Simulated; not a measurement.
# MgO (4H polytype) (P6_3mc): converging the G0W0 gap

Aim: see how the G0W0 gap of MgO (4H polytype) (P6_3mc) on LDA moves with empty bands and screening cutoff, and what each rung costs.

Calculated with an electronic-structure code; G0W0 on LDA, plane waves, PAW; PAW set soft_1.

The structure was built from a prototype and need not be the compound's stable phase.

## (1) The structure

The structure is hexagonal, space group P6_3mc (No. 186). Conventional cell: a = 3.216 Å, b = 3.216 Å, c = 10.283 Å, α = 90.00°, β = 90.00°, γ = 120.00°. Nearest to Mg lie 4 O at 1.95 to 1.97 Å. Mg has 4 O at 1.95 to 1.96 Å nearest. Nearest to O lie 4 Mg at 1.96 to 1.97 Å. Nearest to O lie 4 Mg at 1.95 Å. Farther neighbours and most contacts between anions are not listed.

The structure was relaxed with LDA. This is not the form that MgO usually takes at ambient conditions. The runs that relaxed it are not among those shown.

## (2) 45 empty bands, screening to 36 eV

Now the one-shot GW correction: screening in the RPA, then the self-energy of the levels asked for. This step takes PAW set soft_1 files.

File input.yaml:

```yaml
crystal:
  lattice:
    - [3.2156474705, 0.0, 0.0]
    - [-1.6078237353, 2.7848323991, 0.0]
    - [0.0, 0.0, 10.2832698745]
  atoms:
    - { symbol: Mg, position: [0.0, 0.0, -0.0022218417] }
    - { symbol: Mg, position: [0.3333333333, 0.6666666667, 0.2491126581] }
    - { symbol: Mg, position: [0.0, 0.0, 0.4977781583] }
    - { symbol: Mg, position: [0.6666666667, 0.3333333333, 0.7491126581] }
    - { symbol: O, position: [0.0, 0.0, 0.1892272191] }
    - { symbol: O, position: [0.3333333333, 0.6666666667, 0.4388819645] }
    - { symbol: O, position: [0.0, 0.0, 0.6892272191] }
    - { symbol: O, position: [0.6666666667, 0.3333333333, 0.9388819645] }
kpoints:
  mp_grid: { grid: [6, 6, 2] }
hamiltonian:
  xc: lda
  pseudopotentials: { kind: paw, paw: { folder: soft_1 }, xc_functional: pbe }
scf:
  occupations: { method: fixed }
gw:
  n_empty_bands: 45
  ecut_chi: 36
  qp_bands: [v2, c2]
  qp_kpoints: band_edges
  screening: { model: contour_deformation }
```

Run with:

```bash
> dft run input.yaml --threads 4 --pin off --max-ram 17510MiB --backend cpu --events-out ev --progress --plain --runs-dir out
```

Numbers of over 12 decimals in the logs are rounded to 6 here.

What it wrote:

```text
Engine: dft, aarch64-unknown-linux-gnu
Pseudopotentials: kind: paw
Pseudopotential: Mg, paw, valence charge 10, recommended cutoff 420 eV (normal), soft_1/Mg.paw
Pseudopotential: O, paw, valence charge 6, recommended cutoff 420 eV (normal), soft_1/O.paw
Functional definition: SPW92
  exchange = slater_x
  correlation = pw_c
Crystal: 8 atoms, lattice volume = 92.087 Å³
Basis set: ecut = 420 eV, 1823 PW (Γ)
Bands: 40, of which v1, the nominal top of the filled ones, is band 32 counted from 1 (31 counted from 0)
Symmetry: 12 space group operations
Space group: P63mc (ITA 186), of the structure as read, at distance tolerance 4.5e-5 Å
k-points: 14 of 72
Non-local potential: Mg, projectors of the file, l = 0: 3, l = 1: 2, l = 2: 1
Non-local potential: O, projectors of the file, l = 0: 2, l = 1: 2, l = 2: 1
PAW form: soft (Blöchl's): semilocal exchange-correlation on the pseudo side does not see the compensation charge
PAW frozen core: Mg, regenerated for the run's functional, and the local potential with it (the file was generated under x = pbe(κ = 0.804, μ = 0.219515), c = pbe(β = 0.066725))
PAW frozen core: O, regenerated for the run's functional, and the local potential with it (the file was generated under x = pbe(κ = 0.804, μ = 0.219515), c = pbe(β = 0.066725))
PAW one-centre angular grid: Mg, 110 points (default); XC on 64 Gauss nodes
PAW one-centre angular grid: O, 110 points (default); XC on 64 Gauss nodes
Initial density: superposition of atomic densities (chi_scale 0.1, normalization cell, long waves kept (reshape's long-wave potential 0.00 eV rms))
Initial wavefunctions: pseudopotential atomic-orbital guess
Functional: x = slater, c = lda
SCF iter   1: F=—  HF=-9839.929460 eV  |F-HF|=—  |Δ(HF+E_count)|=         —  Δρ=6.64e-2  dr2=3.40e0  ethr=3.10e-3  ⟨swp⟩=4.6  Hψ=2092  notcnv=0  defer=79
preconditioner: auto → Resta (q_TF=auto, 2.568 Å⁻¹)  ε∞=3.3  [insulator: Δε(μ)=4.017 eV  Ē_g=14.446 eV  n_scr=38 (ndim 8)  ℏωp=21.9 eV  f_vac=0.000  ε∞_Penn≈3.3]
SCF iter   2: F=—  HF=-9839.187377 eV  |F-HF|=—  |Δ(HF+E_count)|=   7.42e-1  Δρ=3.56e-2  dr2=1.04e0  ethr=3.10e-3  ⟨swp⟩=2.4  Hψ=998  notcnv=0  defer=73
SCF iter   3: F=—  HF=-9838.991077 eV  |F-HF|=—  |Δ(HF+E_count)|=   1.96e-1  Δρ=9.17e-3  dr2=9.06e-2  ethr=1.63e-3  ⟨swp⟩=2.9  Hψ=924  notcnv=0  defer=79
SCF iter   4: F=—  HF=-9838.976224 eV  |F-HF|=—  |Δ(HF+E_count)|=   1.49e-2  Δρ=4.79e-3  dr2=1.49e-2  ethr=1.42e-4  ⟨swp⟩=2.0  Hψ=754  notcnv=0  defer=83
SCF iter   5: F=—  HF=-9838.973413 eV  |F-HF|=—  |Δ(HF+E_count)|=   2.81e-3  Δρ=9.84e-4  dr2=5.58e-4  ethr=2.33e-5  ⟨swp⟩=2.0  Hψ=732  notcnv=0  defer=84
SCF iter   6: F=—  HF=-9838.973826 eV  |F-HF|=—  |Δ(HF+E_count)|=   4.13e-4  Δρ=4.14e-4  dr2=1.17e-4  ethr=8.72e-7  ⟨swp⟩=2.0  Hψ=725  notcnv=0  defer=84
SCF iter   7: F=—  HF=-9838.973803 eV  |F-HF|=—  |Δ(HF+E_count)|=   2.31e-5  Δρ=7.21e-5  dr2=2.61e-6  ethr=1.82e-7  ⟨swp⟩=2.0  Hψ=716  notcnv=0  defer=53
SCF iter   8: F=—  HF=-9838.973807 eV  |F-HF|=—  |Δ(HF+E_count)|=   3.32e-6  Δρ=1.19e-5  dr2=1.34e-7  ethr=4.08e-9  ⟨swp⟩=2.1  Hψ=696  notcnv=0  defer=51
SCF iter   9: F=-9838.973807 eV  HF=-9838.973807 eV  |F-HF|=2.55e-11  |Δ(HF+E_count)|=   4.68e-8  Δρ=2.40e-6  dr2=4.77e-9  ethr=1.56e-10  ⟨swp⟩=9.1  Hψ=2136  notcnv=0
SCF 1 converged in 9 iterations: F = -9838.973807 eV  dr2 = 4.77e-9
  greatest PAW one-centre occupation: 1.000 electrons in one spin orbital (limit 2), on the Mg atom at site 1 (counted from 0), in its partial waves of l = 1
NSCF: frozen V_eff on 14 k-points
G₀W₀ screening: q 1/14
[... further progress lines ...]
SCF converged after 9 iterations
Free energy (F): -9838.973807 eV
Harris-Foulkes:  -9838.973807 eV  (|F-HF|=2.55e-11)
Internal energy: -9838.973807 eV  (E = F + TS)
E sigma→0 (E₀):  -9838.973807 eV
Fermi energy:    4.611325 eV
--- Per-component energies (eV) ---
  E_band       = -1335.786040
  E_kinetic    = 966.329991
  E_local      = -7756.037300  (includes V_loc(G=0)·N_el)
  E_nonlocal   = 998.851990
  E_hartree    = 2655.257759
  E_xc         = -394.039482
  E_vxc        = -508.302978  (∫ρ·V_xc dr)
  E_paw        = -1723.422776  (= ΣΔE_a)
  E_vpaw       = -347.147582  (= ΣTr[D̂ρ^β])
  E_aug_tail   = 0.002105  (compensation charges beyond the density's cutoff)
  E_ewald      = -4586.905697
  E_core_change = 0.989603  (= ΣΔE_core)
  E_smearing   = -0.000000  (= −TS)
  E_closure    = -0.000000  (closes the sum)
  Σ components = -9838.973807   (vs F -9838.973807, Δ=0.00e0)
--- Band table (eV; the first three rows and the last of 14) ---
  k-point 0: bands = [... 28 lower, 4.3725, 4.4797, 4.4797, 4.6113, 8.3017, 10.6519, 10.7592, 13.3453, ... 4 higher]
  k-point 1: bands = [... 28 lower, 4.4453, 4.4453, 4.4453, 4.4453, 9.1441, 9.1441, 12.2688, 12.2688, ... 4 higher]
  k-point 2: bands = [... 28 lower, 4.2568, 4.2715, 4.4653, 4.5495, 9.4860, 11.1724, 11.3271, 13.7028, ... 4 higher]
  k-point 13: bands = [... 28 lower, 4.0130, 4.0130, 4.0663, 4.0663, 12.5470, 12.5470, 13.1681, 13.1681, ... 4 higher]
--- G₀W₀: contour deformation, 6 samples at zero and on the imaginary axis and 2 off it, 72 q-points, 45 empty bands' worth ---
  eigenvalues of the whole cell's RPA ε∞ on this k-mesh (on a slab, of 1 + 4πα/V) = 2.9293, 2.9293, 2.9671; static W/v taken at q = 0 is 0.340126
  bands read: the sum over 77 bands ends inside a degenerate multiplet in 8 slots, whose members it reads at an even weight; the widest, k=1: bands 77 to 80 (counted from 1) at 1/4 each
  gw.qp_kpoints: band_edges: 13 of 14 stored k-points solved, in 1 pass; an edge of the gap read off the rows below is read off those points alone
    valence top: of the k-points left out ik 13 came nearest to being solved in a further pass, in band 32 (counted from 1, as in the quasiparticle table): it holds the edge there only if its correction is more favourable than any solved in that band by at least 0.545 eV; those differ by 0.092 eV
    conduction bottom: of the k-points left out ik 13 came nearest to being solved in a further pass, in band 33 (counted from 1, as in the quasiparticle table): it holds the edge there only if its correction is more favourable than any solved in that band by at least 4.245 eV; those differ by 0.424 eV
    ik  band        ε_KS         Σx   Σc(E_QP)       V_xc       Z   E_QP_lin       E_QP  E_QP is
     0    31      4.4797   -25.7866     4.6270   -20.2625  0.7766     3.5703     3.5826  root
     0    32      4.6113   -25.8559     4.6031   -20.3798  0.7774     3.7270     3.7384  root
     0    33      8.3017    -7.8322    -3.1326   -12.2311  0.8453     9.5822     9.5680  root
     0    34     10.6519    -9.3072    -3.2052   -14.1301  0.8272    12.3008    12.2696  root
     1    31      4.4453   -25.7913     4.6446   -20.2396  0.7761     3.5255     3.5381  root
     1    32      4.4453   -25.7913     4.6446   -20.2396  0.7761     3.5255     3.5381  root
     1    33      9.1441    -9.1078    -2.9691   -13.4663  0.8371    10.5517    10.5336  root
     1    34      9.1441    -9.1078    -2.9691   -13.4663  0.8371    10.5517    10.5336  root
     2    31      4.4653   -25.8743     4.6591   -20.3088  0.7761     3.5463     3.5589  root
     2    32      4.5495   -25.8509     4.6316   -20.3295  0.7766     3.6477     3.6597  root
     2    33      9.4860    -9.3494    -2.9818   -13.7766  0.8347    10.9518    10.9314  root
     2    34     11.1724    -9.1799    -3.2836   -14.1407  0.8233    12.8858    12.8497  root
     3    31      4.4054   -25.8241     4.6688   -20.2355  0.7755     3.4725     3.4856  root
     3    32      4.4054   -25.8241     4.6688   -20.2355  0.7755     3.4725     3.4856  root
     3    33     10.0315    -9.5050    -3.0404   -14.0746  0.8310    11.5855    11.5607  root
     3    34     10.0315    -9.5050    -3.0404   -14.0746  0.8310    11.5855    11.5607  root
     4    31      4.3633   -25.7300     4.6782   -20.1201  0.7747     3.4179     3.4316  root
     4    32      4.3764   -25.8716     4.6915   -20.2482  0.7751     3.4310     3.4445  root
     4    33     11.3730    -8.7131    -3.3492   -13.7523  0.8244    13.1004    13.0630  root
     4    34     11.6126    -6.7743    -3.4612   -11.8650  0.8287    13.2759    13.2421  root
     5    31      4.2856   -25.7736     4.6976   -20.1265  0.7743     3.3219     3.3362  root
     5    32      4.2856   -25.7736     4.6976   -20.1265  0.7743     3.3219     3.3362  root
     5    33     11.4083    -7.9547    -3.3822   -12.9980  0.8268    13.1044    13.0692  root
     5    34     11.4083    -7.9547    -3.3822   -12.9980  0.8268    13.1044    13.0692  root
[...]
11    31      4.2604   -25.7028     4.6957   -20.0518  0.7739     3.2905     3.3050  root
    11    32      4.2604   -25.7028     4.6957   -20.0518  0.7739     3.2905     3.3050  root
    11    33     12.0352    -6.1003    -3.5226   -11.2711  0.8277    13.7193    13.6834  root
    11    34     12.0352    -6.1003    -3.5226   -11.2711  0.8277    13.7193    13.6834  root
    12    31      3.9959   -25.3362     4.7126   -19.6133  0.7716     2.9685     2.9856  root
    12    32      4.3148   -25.8502     4.6885   -20.2209  0.7745     3.3602     3.3741  root
    12    33     12.5573    -5.7027    -3.6285   -11.0024  0.8228    14.2688    14.2286  root
    12    34     12.5573    -5.7027    -3.6285   -11.0024  0.8228    14.2688    14.2286  root
```

It took 19 s on 4 threads of Arm Neoverse V1, shared host; peak memory 0.43 GiB.

This step gave:

| Item | Value |
| --- | --- |
| bands summed | 77 |
| RPA ε∞ on this mesh (eigenvalues) | 2.929, 2.929, 2.967 |
| plane waves in the screening matrix | 53 |
| q-points in the mesh | 72 |
| G0W0 gap on the mesh | 5.830 eV |
| k of the valence top | 0, 0, 0 |
| k of the conduction bottom | 0, 0, 0 |
| starting gap on the mesh | 3.690 eV |
| Z at the valence top | 0.7774 |
| Z at the conduction bottom | 0.8453 |
| least direct G0W0 gap on the computed points | 5.830 eV |

The gap on the mesh goes from 3.69 eV to 5.83 eV, a correction of +2.14 eV. Between the two edge states, bare exchange in place of the xc potential would open the gap by 9.87 eV, and correlation takes back 7.74 eV.

## (3) 127 empty bands, screening to 72 eV

Another rung: the empty bands reach about as high as the screening cutoff, so the two stay in balance.

input.yaml: that of step 2 with these lines changed.

```diff
@@ -22,4 +22,4 @@
 gw:
-  n_empty_bands: 45
-  ecut_chi: 36
+  n_empty_bands: 127
+  ecut_chi: 72
   qp_bands: [v2, c2]
```

What it wrote:

```text
[...]
Crystal: 8 atoms, lattice volume = 92.087 Å³
Basis set: ecut = 420 eV, 1823 PW (Γ)
Bands: 40, of which v1, the nominal top of the filled ones, is band 32 counted from 1 (31 counted from 0)
Symmetry: 12 space group operations
[...]
k-points: 14 of 72
[...]
SCF iter   1: F=—  HF=-9839.929460 eV  |F-HF|=—  |Δ(HF+E_count)|=         —  Δρ=6.64e-2  dr2=3.40e0  ethr=3.10e-3  ⟨swp⟩=4.6  Hψ=2092  notcnv=0  defer=79
[...]
SCF iter   9: F=-9838.973807 eV  HF=-9838.973807 eV  |F-HF|=2.55e-11  |Δ(HF+E_count)|=   4.68e-8  Δρ=2.40e-6  dr2=4.77e-9  ethr=1.56e-10  ⟨swp⟩=9.1  Hψ=2136  notcnv=0
SCF 1 converged in 9 iterations: F = -9838.973807 eV  dr2 = 4.77e-9
[...]
NSCF: frozen V_eff on 14 k-points
G₀W₀ screening: q 1/14
[... further progress lines ...]
SCF converged after 9 iterations
Free energy (F): -9838.973807 eV
[...]
Internal energy: -9838.973807 eV  (E = F + TS)
E sigma→0 (E₀):  -9838.973807 eV
Fermi energy:    4.611325 eV
[...]
--- Band table (eV; the first three rows and the last of 14) ---
  k-point 0: bands = [... 28 lower, 4.3725, 4.4797, 4.4797, 4.6113, 8.3017, 10.6519, 10.7592, 13.3453, ... 4 higher]
  k-point 1: bands = [... 28 lower, 4.4453, 4.4453, 4.4453, 4.4453, 9.1441, 9.1441, 12.2688, 12.2688, ... 4 higher]
  k-point 2: bands = [... 28 lower, 4.2568, 4.2715, 4.4653, 4.5495, 9.4860, 11.1724, 11.3271, 13.7028, ... 4 higher]
  k-point 13: bands = [... 28 lower, 4.0130, 4.0130, 4.0663, 4.0663, 12.5470, 12.5470, 13.1681, 13.1681, ... 4 higher]
[...]
0    31      4.4797   -25.7866     4.6115   -20.2625  0.7681     3.5551     3.5671  root
     0    32      4.6113   -25.8559     4.5831   -20.3798  0.7689     3.7071     3.7184  root
     0    33      8.3017    -7.8322    -3.2834   -12.2311  0.8421     9.4274     9.4172  root
     0    34     10.6519    -9.3072    -3.3804   -14.1301  0.8220    12.1174    12.0943  root
     1    31      4.4453   -25.7913     4.6279   -20.2396  0.7677     3.5090     3.5214  root
     1    32      4.4453   -25.7913     4.6279   -20.2396  0.7677     3.5090     3.5214  root
     1    33      9.1441    -9.1078    -3.1232   -13.4663  0.8326    10.3928    10.3795  root
     1    34      9.1441    -9.1078    -3.1232   -13.4663  0.8326    10.3928    10.3795  root
[...]
12    31      3.9959   -25.3362     4.6828   -19.6133  0.7650     2.9385     2.9558  root
    12    32      4.3148   -25.8502     4.6620   -20.2209  0.7668     3.3336     3.3476  root
    12    33     12.5573    -5.7027    -3.8934   -11.0024  0.8195    13.9902    13.9635  root
    12    34     12.5573    -5.7027    -3.8934   -11.0024  0.8195    13.9902    13.9635  root
```

It took 50 s on 4 threads; peak memory 0.69 GiB.

This step gave:

| Item | Value |
| --- | --- |
| bands summed | 159 |
| RPA ε∞ on this mesh (eigenvalues) | 2.948, 2.948, 2.980 |
| plane waves in the screening matrix | 135 |
| q-points in the mesh | 72 |
| G0W0 gap on the mesh | 5.699 eV |
| k of the valence top | 0, 0, 0 |
| k of the conduction bottom | 0, 0, 0 |
| starting gap on the mesh | 3.690 eV |
| Z at the valence top | 0.7689 |
| Z at the conduction bottom | 0.8421 |
| least direct G0W0 gap on the computed points | 5.699 eV |

Against the run with 6×6×2 mesh, 45 empty bands, screening to 36 eV, PAW set soft_1 files, the gap moves by −0.13 eV.

## (4) 274 empty bands, screening to 120 eV

input.yaml: that of step 3 with these lines changed.

```diff
@@ -22,4 +22,4 @@
 gw:
-  n_empty_bands: 127
-  ecut_chi: 72
+  n_empty_bands: 274
+  ecut_chi: 120.0
   qp_bands: [v2, c2]
```

What it wrote:

```text
[...]
Crystal: 8 atoms, lattice volume = 92.087 Å³
Basis set: ecut = 420 eV, 1823 PW (Γ)
Bands: 40, of which v1, the nominal top of the filled ones, is band 32 counted from 1 (31 counted from 0)
Symmetry: 12 space group operations
[...]
k-points: 14 of 72
[...]
1    34      9.1441    -9.1078    -3.1915   -13.4663  0.8304    10.3225    10.3111  root
[...]
12    31      3.9959   -25.3362     4.4897   -19.6133  0.7610     2.7380     2.7627  root
    12    32      4.3148   -25.8502     4.4561   -20.2209  0.7624     3.1208     3.1418  root
    12    33     12.5573    -5.7027    -4.0079   -11.0024  0.8194    13.8707    13.8491  root
    12    34     12.5573    -5.7027    -4.0079   -11.0024  0.8194    13.8707    13.8491  root
[key lines of the parts left out:]
SCF converged after 9 iterations
Free energy (F): -9838.973807 eV
Fermi energy:    4.611325 eV
```

It took 3.3 min on 4 threads; peak memory 1.4 GiB; 12 min of CPU time.

Numbers from this step:

```
bands summed                                 : 306
RPA ε∞ on this mesh (eigenvalues)            : 2.927, 2.927, 2.962
plane waves in the screening matrix          : 265
G0W0 gap on the mesh                         : 5.888 eV
k of the valence top                         : 0, 0, 0
k of the conduction bottom                   : 0, 0, 0
starting gap on the mesh                     : 3.690 eV
least direct G0W0 gap on the computed points : 5.888 eV
```

Against the run with 6×6×2 mesh, 127 empty bands, screening to 72 eV, PAW set soft_1 files, the gap moves by +0.19 eV.

[end of part 1 of 2]

[Paths, hosts, dates, memory and timing lines, banners, echoed tables and standing remarks are left out of the program output.]

[Logs are printed without paths, hosts, clocks, repeated set-up lines and the standing remarks that a program may print on its own settings, such as how far it seeks lower states.]

[Runs of the session that timed out or met a known fault of the program may be left out.]

[Cells called generated may have been cut or substituted from an entry of the Crystallography Open Database or the Materials Project.]

[Hosts, paths, dates, database ids (printed as entryN), source tags and the programs' standing remarks are cut or masked in the printed files.]
